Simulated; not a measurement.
**Band gap of BaIBr (Pnma) from density functionals to GW**

Wanted: a ladder of band gaps for BaIBr (Pnma), from density functionals to G0W0.

Program: an electronic-structure code. Level of theory: density functionals, hybrids and G0W0, plane waves, PAW. Results are calculated unless marked as measured.

**1. Starting point**

Symmetry: Pnma, No. 62, orthorhombic system. Conventional cell: a = 8.814 Å, b = 5.124 Å, c = 10.192 Å, α = 90.00°, β = 90.00°, γ = 90.00°. Nearest to Ba lie 4 Br at 3.31 to 3.34 Å and 5 I at 3.67 to 3.76 Å. I has 5 Ba at 3.67 to 3.76 Å nearest. Nearest to Br lie 4 Ba at 3.31 to 3.34 Å. Farther neighbours and most contacts between anions are not listed.

The cell and positions are those that the Materials Project relaxed with its own functionals (PBE, PBE+U or r2SCAN), kept fixed. Spin-orbit coupling is left out unless a step names it. The default PAW set here is soft_2. Its files were made with PBE.

**2. r2SCAN on the 4×4×2 mesh**

Levels along a band path and on the mesh show where this functional puts the band edges.

This step: DFT, r2SCAN, plane waves, PAW.

Input file input.yaml:

```yaml
crystal:
  lattice:
    - [8.81446039, 0.0, 0.0]
    - [0.0, 5.12429103, 0.0]
    - [0.0, 0.0, 10.19167839]
  atoms:
    - { symbol: Ba, position: [0.72882454, 0.25, 0.37513703] }
    - { symbol: Ba, position: [0.27117546, 0.75, 0.62486297] }
    - { symbol: Ba, position: [0.77117546, 0.75, 0.87513703] }
    - { symbol: Ba, position: [0.22882454, 0.25, 0.12486297] }
    - { symbol: I, position: [0.47161056, 0.25, 0.83177655] }
    - { symbol: I, position: [0.52838944, 0.75, 0.16822345] }
    - { symbol: I, position: [0.02838944, 0.75, 0.33177655] }
    - { symbol: I, position: [0.97161056, 0.25, 0.66822345] }
    - { symbol: Br, position: [0.8564719, 0.25, 0.06668585] }
    - { symbol: Br, position: [0.1435281, 0.75, 0.93331415] }
    - { symbol: Br, position: [0.6435281, 0.75, 0.56668585] }
    - { symbol: Br, position: [0.3564719, 0.25, 0.43331415] }
kpoints:
  mp_grid: { grid: [4, 4, 2] }
  band_path:
    path:
      - [[0.0, 0.0, 0.0], [0.5, 0.0, 0.0], [0.5, 0.5, 0.0], [0.0, 0.5, 0.0], [0.0, 0.0, 0.0], [0.0, 0.0, 0.5], [0.5, 0.0, 0.5], [0.5, 0.5, 0.5], [0.0, 0.5, 0.5], [0.0, 0.0, 0.5]]
      - [[0.5, 0.0, 0.0], [0.5, 0.0, 0.5]]
      - [[0.0, 0.5, 0.0], [0.0, 0.5, 0.5]]
      - [[0.5, 0.5, 0.0], [0.5, 0.5, 0.5]]
    npoints: 10
hamiltonian:
  xc: r2scan
scf:
  occupations: { method: fermi_dirac, width: 0.02 }
  n_extra_bands: 8
output:
  eigenvalues: true
```

On the command line:

```bash
> dft run input.yaml --threads 16 --pin off --max-ram 82944MiB --backend cuda --events-out ev --progress --plain --runs-dir out --devices 1 --max-vram 78GiB
```

Numbers of over 12 decimals in the logs are rounded to 6 here.

The program printed:

```text
scf.n_extra_bands = 8 over 68 filled bands (N_el = 136.0): the run solves 76 bands
GPUs: using 1 of 1 available (devices: 1).
Engine: dft, aarch64-unknown-linux-gnu
Pseudopotentials: kind: paw
Pseudopotential: Ba, paw, valence charge 10, recommended cutoff 500 eV (meta_gga), Ba.paw
Pseudopotential: I, paw, valence charge 17, recommended cutoff 500 eV (meta_gga), I.paw
Pseudopotential: Br, paw, valence charge 7, recommended cutoff 500 eV (meta_gga), Br.paw
Functional definition: r2SCAN
  parameter k0 = 0.174
  parameter k1 = 0.065
  parameter a1 = 4.9479
  exchange = r2scan_x(k0 = k0, k1 = k1, a1 = a1)
  correlation = r2scan_c
concurrent solve slots: 9 of 16 are kept, ahead of what memory takes: no pass of the eigensolver takes more rounds on 9
device memory: the entry about to start is reckoned to put 10.0 GiB on a device that reports 152.0 GiB free (of which the cap on the GPU budget leaves the run 78.0 GiB)
GPU FFT provider: cuFFT
GPU libraries: cuBLAS 13.8.1, cuFFT 12.4.0, cuSOLVER 12.3.2
GPU matrix products: emulated (plane waves: as basis.precision tells), large ones in fixed point in workspaces of 1.00 GiB
Crystal: 12 atoms, lattice volume = 460.336 Å³
Basis set: ecut = 500 eV, 11719 PW (Γ), exchange–correlation on 288×160×300 points (64 copies of the dense FFT grid, shifted against one another)
Bands: 76, of which v1, the nominal top of the filled ones, is band 68 counted from 1 (67 counted from 0)
Symmetry: 8 space group operations
Space group: Pnma (ITA 62), of the structure as read, at distance tolerance 7.7e-5 Å
k-points: 18 of 32
Non-local potential: Ba, projectors of the file, l = 0: 3, l = 1: 2, l = 2: 2, l = 3: 2
Non-local potential: I, projectors of the file, l = 0: 2, l = 1: 2, l = 2: 2, l = 3: 2
Non-local potential: Br, projectors of the file, l = 0: 2, l = 1: 2, l = 2: 2
PAW form: soft (Blöchl's): semilocal exchange-correlation on the pseudo side does not see the compensation charge
PAW frozen core: Ba, regenerated for the run's functional (the file was generated under x = pbe(κ = 0.804, μ = 0.219515), c = pbe(β = 0.066725))
PAW frozen core: I, regenerated for the run's functional (the file was generated under x = pbe(κ = 0.804, μ = 0.219515), c = pbe(β = 0.066725))
PAW frozen core: Br, regenerated for the run's functional (the file was generated under x = pbe(κ = 0.804, μ = 0.219515), c = pbe(β = 0.066725))
PAW one-centre angular grid: Ba, 302 points (default); XC on 160 Gauss nodes
PAW one-centre angular grid: I, 590 points (default); XC on 160 Gauss nodes
PAW one-centre angular grid: Br, 302 points (default); XC on 160 Gauss nodes
Initial density: superposition of atomic densities (neutral atoms: chi_scale 0, normalization atom), corrected by the library's trained network
Initial wavefunctions: pseudopotential atomic-orbital guess
GPU buffer pool allocated for 216000 grid points (all kernels)
GPU transforms: local potential and band sums: pruned to the plane-wave sphere, on 72×40×75
Functional: x = r2scan, c = r2scan; τ floored in thin density (d = 2e-4 eV/Å³)
SCF iter   1: F=—  HF=-65169.540236 eV  |F-HF|=—  |Δ(HF+E_count)|=         —  Δρ=3.47e-3  dr2=1.04e-1  dr2_τ=2.06e-2  ethr=1.77e-3  ⟨swp⟩=14.1  Hψ=7771  notcnv=0
preconditioner: auto → Resta (q_TF=auto, 2.227 Å⁻¹)  ε∞=3.0  [insulator: Δε(μ)=4.054 eV  Ē_g=11.612 eV  σ=0.020 eV  W_gap=1.00  n_scr=82 (ndim 8)  ℏωp=16.2 eV  f_vac=0.008  D(μ)=0.00/eV (n_scr^D=0)  ε∞_Penn≈3.0]
SCF iter   2: F=—  HF=-65169.670243 eV  |F-HF|=—  |Δ(HF+E_count)|=   1.30e-1  Δρ=1.62e-3  dr2=2.17e-2  dr2_τ=9.69e-4  ethr=7.61e-5  ⟨swp⟩=3.9  Hψ=2739  notcnv=0  defer=55
SCF iter   3: F=—  HF=-65169.666312 eV  |F-HF|=—  |Δ(HF+E_count)|=   3.93e-3  Δρ=3.76e-4  dr2=7.00e-4  dr2_τ=4.19e-5  ethr=1.60e-5  ⟨swp⟩=3.2  Hψ=2361  notcnv=0  defer=55
SCF iter   4: F=—  HF=-65169.666611 eV  |F-HF|=—  |Δ(HF+E_count)|=   2.99e-4  Δρ=9.24e-5  dr2=4.37e-5  dr2_τ=2.12e-6  ethr=5.15e-7  ⟨swp⟩=2.0  Hψ=2177  notcnv=0  defer=55
SCF iter   5: F=—  HF=-65169.666639 eV  |F-HF|=—  |Δ(HF+E_count)|=   2.77e-5  Δρ=2.54e-5  dr2=3.42e-6  dr2_τ=1.38e-7  ethr=3.22e-8  ⟨swp⟩=2.0  Hψ=2537  notcnv=0  defer=55
SCF iter   6: F=—  HF=-65169.666641 eV  |F-HF|=—  |Δ(HF+E_count)|=   2.81e-6  Δρ=4.91e-6  dr2=1.26e-7  dr2_τ=1.80e-8  ethr=2.51e-9  ⟨swp⟩=2.0  Hψ=2177  notcnv=0  defer=55
SCF iter   7: F=-65169.666642 eV  HF=-65169.666642 eV  |F-HF|=3.15e-9  |Δ(HF+E_count)|=   1.20e-7  Δρ=8.57e-7  dr2=4.27e-9  dr2_τ=1.42e-10  ethr=7.35e-11  ⟨swp⟩=12.2  Hψ=5092  notcnv=0
SCF 1 converged in 7 iterations: F = -65169.666642 eV  dr2 = 4.27e-9
[...]
device memory: the entry about to start is reckoned to put 39.5 GiB on a device that reports 152.0 GiB free (of which the cap on the GPU budget leaves the run 78.0 GiB)
NSCF: frozen V_eff on 124 k-points, pencils in batches of 32, up to order 336
SCF converged after 7 iterations
Free energy (F): -65169.666642 eV
Harris-Foulkes:  -65169.666642 eV  (|F-HF|=3.15e-9)
Internal energy: -65169.666642 eV  (E = F + TS)
E sigma→0 (E₀):  -65169.666642 eV
Fermi energy:    6.734871 eV
--- Per-component energies (eV) ---
  E_band       = -1887.131327
  E_kinetic    = 1964.426075
  E_local      = -10540.533051  (includes V_loc(G=0)·N_el)
  E_nonlocal   = 141.197778
  E_hartree    = 4987.033903
  E_xc         = -2119.952472
  E_vxc        = -1611.826132  (∫ρ·V_xc dr)
  E_paw        = -49444.047126  (= ΣΔE_a)
  E_vpaw       = -1898.466285  (= ΣTr[D̂ρ^β])
  E_aug_tail   = -0.000124  (compensation charges beyond the density's cutoff)
  E_vtau       = 84.003437  (kinetic-family band-sum trace: ∫τ·v_τ [+ j·A + Jᵃ·Aᵃ] dr)
  E_ewald      = -10157.732725
  E_core_change = -0.058899  (= ΣΔE_core)
  E_smearing   = -0.000000  (= −TS)
  E_closure    = 0.000000  (closes the sum)
  Σ components = -65169.666642   (vs F -65169.666642, Δ=0.00e0)
--- Band table (eV; the first three rows and the last of 18) ---
  k-point 0: bands = [... 64 lower, 4.4190, 4.5392, 4.5993, 4.7360, 8.7285, 9.3709, 9.5144, 9.6159, ... 4 higher]
  k-point 1: bands = [... 64 lower, 4.3189, 4.3189, 4.4805, 4.4805, 9.2005, 9.2005, 9.4851, 9.4851, ... 4 higher]
  k-point 2: bands = [... 64 lower, 4.1712, 4.2887, 4.3614, 4.5310, 9.3028, 9.7584, 9.9015, 10.1027, ... 4 higher]
  k-point 17: bands = [... 64 lower, 4.3554, 4.3554, 4.3554, 4.3554, 10.3159, 10.3159, 10.3159, 10.3159, ... 4 higher]
```

It took 3.2 s on 1 × NVIDIA GB200 (shared by 2 runs) with 16 threads of Arm Neoverse V2, shared host; peak memory 1.7 GiB.

Reading the cycles: dr2 is the Hartree energy of the density residual (eV), the measure of convergence; HF is the Harris–Foulkes estimate of the energy, which meets the free energy F at convergence.

This step gave:

| Property | Result |
| --- | --- |
| filled bands | 68 |
| gap | 3.993 eV |
| valence top at | Γ |
| conduction bottom at | Γ |
| least direct gap | 3.993 eV |

Over mesh and path the gap is 3.993 eV, direct, at k = Γ.

**3. r2SCAN+SOC on the 4×4×2 mesh**

This run has two-component orbitals with spin-orbit coupling.

This step: DFT, r2SCAN with spin-orbit coupling, plane waves, PAW.

input.yaml, the sections that differ from step 2:

```yaml
kpoints:
  mp_grid: { grid: [4, 4, 2] }
  band_path:
    path:
      - [0.0, 0.0, 0.0]
      - [0.5, 0.0, 0.0]
      - [0.5, 0.5, 0.0]
      - [0.0, 0.5, 0.0]
      - [0.0, 0.0, 0.5]
      - [0.5, 0.0, 0.5]
      - [0.5, 0.5, 0.5]
      - [0.0, 0.5, 0.5]
    npoints: 1
scf:
  occupations: { method: fixed }
  n_extra_bands: 16
magnetization:
  noncollinear: true
  spin_orbit: true
# crystal, hamiltonian, output: as in step 2
```

The program printed:

```text
[...]
GPUs: using 1 of 1 available (devices: 1).
[...]
non-collinear run that drives no moment, with spin-orbit: no starting moment large enough to seed its density (crystal.atoms[].spin), no starting occupations that ask for one, no magnetisation constraint and no magnetic field, so the semilocal B_xc is pinned to zero
[...]
Crystal: 12 atoms, lattice volume = 460.336 Å³
Basis set: ecut = 500 eV, 11719 PW (Γ), exchange–correlation on 288×160×300 points (64 copies of the dense FFT grid, shifted against one another)
Bands: 152, of which v1, the nominal top of the filled ones, is band 136 counted from 1 (135 counted from 0)
Symmetry: 8 space group operations + 8 with time reversal
[...]
k-points: 18 of 32
Projection manifold: j_resolved (fully-relativistic pseudo-atomic orbitals)
[...]
SCF iter   1: F=—  HF=-65058.578825 eV  |F-HF|=—  |Δ(HF+E_count)|=         —  Δρ=3.17e-2  dr2=1.20e1  dr2_τ=1.62e-2  dr2_m=0.00e0 (ungated)  ethr=3.10e-3  |M|=0.00e0 ∫|m|=0.00e0 μB  |m|>n=0.0e0 m-floor=0.0e0 τ_xc=0.0e0  β_m=0.30  ⟨swp⟩=14.2  Hψ=7668  notcnv=0  defer=244
[...]
spin=Noncollinear: Resta preconditioning applied to the charge; magnetization (m_x, m_y, m_z) channels mix plain (no charge-response kernel on spin).
SCF iter   2: F=—  HF=-65055.949921 eV  |F-HF|=—  |Δ(HF+E_count)|=    2.63e0  Δρ=2.01e-2  dr2=4.90e0  dr2_τ=2.61e-3  dr2_m=0.00e0 (ungated)  ethr=3.10e-3  |M|=0.00e0 ∫|m|=0.00e0 μB  |m|>n=0.0e0 m-floor=0.0e0 τ_xc=0.0e0  β_m=0.55  ⟨swp⟩=6.1  Hψ=2497  notcnv=0  defer=204
SCF iter   3: F=—  HF=-65054.187546 eV  |F-HF|=—  |Δ(HF+E_count)|=    1.76e0  Δρ=4.23e-3  dr2=1.76e-1  dr2_τ=5.18e-4  dr2_m=0.00e0 (ungated)  ethr=3.10e-3  |M|=0.00e0 ∫|m|=0.00e0 μB  |m|>n=0.0e0 m-floor=0.0e0 τ_xc=0.0e0  β_m=0.76  ⟨swp⟩=7.0  Hψ=2817  notcnv=0  defer=226
[...]
SCF 1 converged in 9 iterations: F = -65054.182944 eV  dr2 = 1.00e-8
[...]
SCF converged after 9 iterations
[...]
```

Run time: 5.6 s. Hardware: 1 × NVIDIA GB200 (shared by 2 runs) with 16 threads; peak memory 2.3 GiB.

Numbers from this step:

| Quantity | Value |
| --- | --- |
| gap | 3.737 eV |
| valence top at | Γ |
| conduction bottom at | Γ |
| least direct gap | 3.737 eV |

Over mesh and listed points the gap is 3.737 eV, direct, at k = Γ. r2SCAN+SOC against r2SCAN: 3.737 − 3.993 = −0.256 eV, with the same mesh, set of files (read in its fully relativistic form for the spin-orbit run) and cutoff, and both edges at the same k points. The spin-orbit run sees mesh and listed points alone, so its gap is an upper bound: the coupling can move an edge off these points, and the change over the zone, its sign included where it is small, is not known.

**4. HSE06 on the 2×4×2 mesh**

HSE06 mixes in a quarter of exact exchange at short range.

This step: DFT, HSE06, plane waves, PAW.

input.yaml, as its differences from that of step 3:

```diff
@@ -19,3 +19,3 @@
 kpoints:
-  mp_grid: { grid: [4, 4, 2] }
+  mp_grid: { grid: [2, 4, 2] }
   band_path:
@@ -32,9 +32,6 @@
 hamiltonian:
-  xc: r2scan
+  xc: hse06
 scf:
   occupations: { method: fixed }
-  n_extra_bands: 16
-magnetization:
-  noncollinear: true
-  spin_orbit: true
+  n_extra_bands: 8
 output:
```

The program printed:

```text
[...]
GPUs: using 1 of 1 available (devices: 1).
[...]
davidson cushion auto → on  (no smearing: the cushion is to keep the highest requested band from converging to the state above it; pin scf.eigensolver.cushion to override)
[...]
Crystal: 12 atoms, lattice volume = 460.336 Å³
Basis set: ecut = 420 eV, 8947 PW (Γ)
Bands: 76, of which v1, the nominal top of the filled ones, is band 68 counted from 1 (67 counted from 0)
[...]
Stability not checked: this state was not tested for a lower state beside it, because the functional holds exact exchange (a hybrid, or Hartree-Fock), whose exchange loop this test does not read (fock_operator; see scf.lower_state_search)
Free energy (F): -65054.405318 eV
Frozen-core exchange: fock
[...]
Internal energy: -65054.405318 eV  (E = F + TS)
E sigma→0 (E₀):  -65054.405318 eV
Fermi energy:    4.354597 eV
[...]
--- Band table (eV; the first three rows and the last of 12) ---
[...]
```

Run time: 21 s. Hardware: 1 × NVIDIA GB200 (shared by 2 runs) with 16 threads; peak memory 2.6 GiB.

Numbers from this step:

```yaml
gap: 4.506 eV
valence_top_at: Γ
conduction_bottom_at: Γ
least_direct_gap: 4.506 eV
exact_exchange_fraction: 0.25
```

Over mesh and listed points the gap is 4.506 eV, direct, at k = Γ. HSE06 against r2SCAN: 4.506 − 3.993 = +0.513 eV. The runs also differ in mesh (4×4×2 and 2×4×2) and plane-wave cutoff (500 eV and 420 eV), so how much of this comes from the functional alone is not known.

**5. HSE06+SOC on the 2×4×2 mesh**

This step: DFT, HSE06 with spin-orbit coupling, plane waves, PAW.

input.yaml, as its differences from that of step 4:

```diff
@@ -35,3 +35,6 @@
   occupations: { method: fixed }
-  n_extra_bands: 8
+  n_extra_bands: 16
+magnetization:
+  noncollinear: true
+  spin_orbit: true
 output:
```

The program printed:

```text
[...]
GPUs: using 1 of 1 available (devices: 1).
[...]
Crystal: 12 atoms, lattice volume = 460.336 Å³
Basis set: ecut = 420 eV, 8947 PW (Γ)
Bands: 152, of which v1, the nominal top of the filled ones, is band 136 counted from 1 (135 counted from 0)
Symmetry: 8 space group operations + 8 with time reversal
[...]
k-points: 12 of 16
Projection manifold: j_resolved (fully-relativistic pseudo-atomic orbitals)
[...]
SCF iter   6: F=-65039.882985 eV  HF=-65039.882964 eV  |F-HF|=2.11e-5  |Δ(HF+E_count)|=   1.12e-3  Δρ=2.18e-4  dr2=1.91e-4  dr2_m=0.00e0 (ungated)  ethr=8.91e-7  |M|=0.00e0 ∫|m|=0.00e0 μB  |m|>n=0.0e0 m-floor=0.0e0 τ_xc=0.0e0  ⟨swp⟩=5.3  Hψ=5807  notcnv=0
[...]
hybrid outer 1: dexx = +2.872e-2 eV, tail = 1.11e-4 eV
[...]
SCF 3 converged in 5 iterations: F = -65036.437236 eV  dr2 = 3.86e-8
[...]
```

The job ended after 74 s (1 × NVIDIA GB200 (shared by 2 runs) with 16 threads; peak memory 6.5 GiB).

This step gave:

- gap: 4.221 eV
- valence top at: Γ
- conduction bottom at: Γ
- least direct gap: 4.221 eV
- exact-exchange fraction: 0.25

Over mesh and listed points the gap is 4.221 eV, direct, at k = Γ. HSE06+SOC against HSE06: 4.221 − 4.506 = −0.285 eV, with the same mesh, set of files (read in its fully relativistic form for the spin-orbit run) and cutoff, and both edges at the same k points. The spin-orbit run sees mesh and listed points alone, so its gap is an upper bound: the coupling can move an edge off these points, and the change over the zone, its sign included where it is small, is not known.

**6. G0W0@r2SCAN, 2×4×2 mesh, 2956 empty bands, screening to 200 eV, hard PAW files**

G0W0 replaces the xc potential by a self-energy built once from the orbitals of the start. Levels are corrected in the window of bands that the input names, at points of the mesh.

This step: G0W0 on r2SCAN, plane waves, PAW.

input.yaml, as its differences from that of step 5:

```diff
@@ -20,22 +20,12 @@
   mp_grid: { grid: [2, 4, 2] }
-  band_path:
-    path:
-      - [0.0, 0.0, 0.0]
-      - [0.5, 0.0, 0.0]
-      - [0.5, 0.5, 0.0]
-      - [0.0, 0.5, 0.0]
-      - [0.0, 0.0, 0.5]
-      - [0.5, 0.0, 0.5]
-      - [0.5, 0.5, 0.5]
-      - [0.0, 0.5, 0.5]
-    npoints: 1
 hamiltonian:
-  xc: hse06
+  xc: r2scan
+  pseudopotentials: { kind: paw, source: dft }
 scf:
   occupations: { method: fixed }
-  n_extra_bands: 16
-magnetization:
-  noncollinear: true
-  spin_orbit: true
-output:
-  eigenvalues: true
+gw:
+  n_empty_bands: 2956
+  ecut_chi: 200.0
+  qp_bands: [v4, c4]
+  qp_kpoints: band_edges
+  screening: { model: contour_deformation }
```

The program printed:

```text
GPUs: using 1 of 1 available (devices: 1).
[...]
Crystal: 12 atoms, lattice volume = 460.336 Å³
Basis set: ecut = 680 eV, 18563 PW (Γ), exchange–correlation on 432×256×500 points (64 copies of the dense FFT grid, shifted against one another)
Bands: 106, of which v1, the nominal top of the filled ones, is band 88 counted from 1 (87 counted from 0)
Symmetry: 8 space group operations
[...]
k-points: 12 of 16
[...]
5    90     10.6662    -6.0062    -3.8288   -10.2988  0.8295    11.1321    11.1300  root
     5    91     10.8026    -6.2731    -3.9170   -10.6915  0.8256    11.3066    11.3039  root
[...]
11    89     10.9759    -6.2449    -3.9296   -10.6640  0.8253    11.4679    11.4654  root
    11    90     10.9759    -6.2449    -3.9296   -10.6640  0.8253    11.4679    11.4654  root
    11    91     10.9759    -6.2449    -3.9296   -10.6640  0.8253    11.4679    11.4654  root
    11    92     10.9759    -6.2449    -3.9296   -10.6640  0.8253    11.4679    11.4654  root
[key lines of the parts left out:]
SCF converged after 9 iterations
```

Run time: 3.8 min. Hardware: 1 × NVIDIA GB200 (shared by 2 runs) with 16 threads; peak memory 29 GiB.

This step gave:

* bands summed: 3044
* RPA ε∞ on this mesh (eigenvalues): 3.371, 3.372, 3.372
* plane waves in the screening matrix: 2985
* G0W0 gap over the corrected points: 5.636 eV
* k of the valence top: 0, 0, 0
* k of the conduction bottom: 0, 0, 0
* starting gap on the mesh: 3.992 eV
* Z at the valence top: 0.8053
* Z at the conduction bottom: 0.8366
* least direct G0W0 gap over the corrected points: 5.636 eV

Over all 12 irreducible mesh points the G0W0 gap is 5.636 eV, direct, at k = Γ. The r2SCAN gap of this run on the mesh is 3.992 eV. The two states that bound the G0W0 gap lie that far apart at the start, so the correction of the gap is 5.636 − 3.992 = +1.644 eV. The program's warnings for this run: eigensolver not converged.

[end of part 1 of 2]

[Paths, hosts, dates, memory and timing lines, banners, echoed tables and standing remarks are left out of the program output.]

[Logs are printed without paths, hosts, clocks, repeated set-up lines and the standing remarks that a program may print on its own settings, such as how far it seeks lower states.]

[Runs of the session that timed out or met a known fault of the program may be left out.]

[Cells called generated may have been cut or substituted from an entry of the Crystallography Open Database or the Materials Project.]

[Hosts, paths, dates, database ids (printed as entryN), source tags and the programs' standing remarks are cut or masked in the printed files.]

[Where an RPA ε∞ is given, it is that of the G0W0 mesh and is not shown converged in it. Names of k-points follow the symmetry that the program found, which can be lower than the space group named. Band edges on a path are those of the sampled points; other points can move an edge, and change direct to indirect where valleys lie close.]

[Hybrid gaps are those of their k-mesh and are not shown converged in it.]
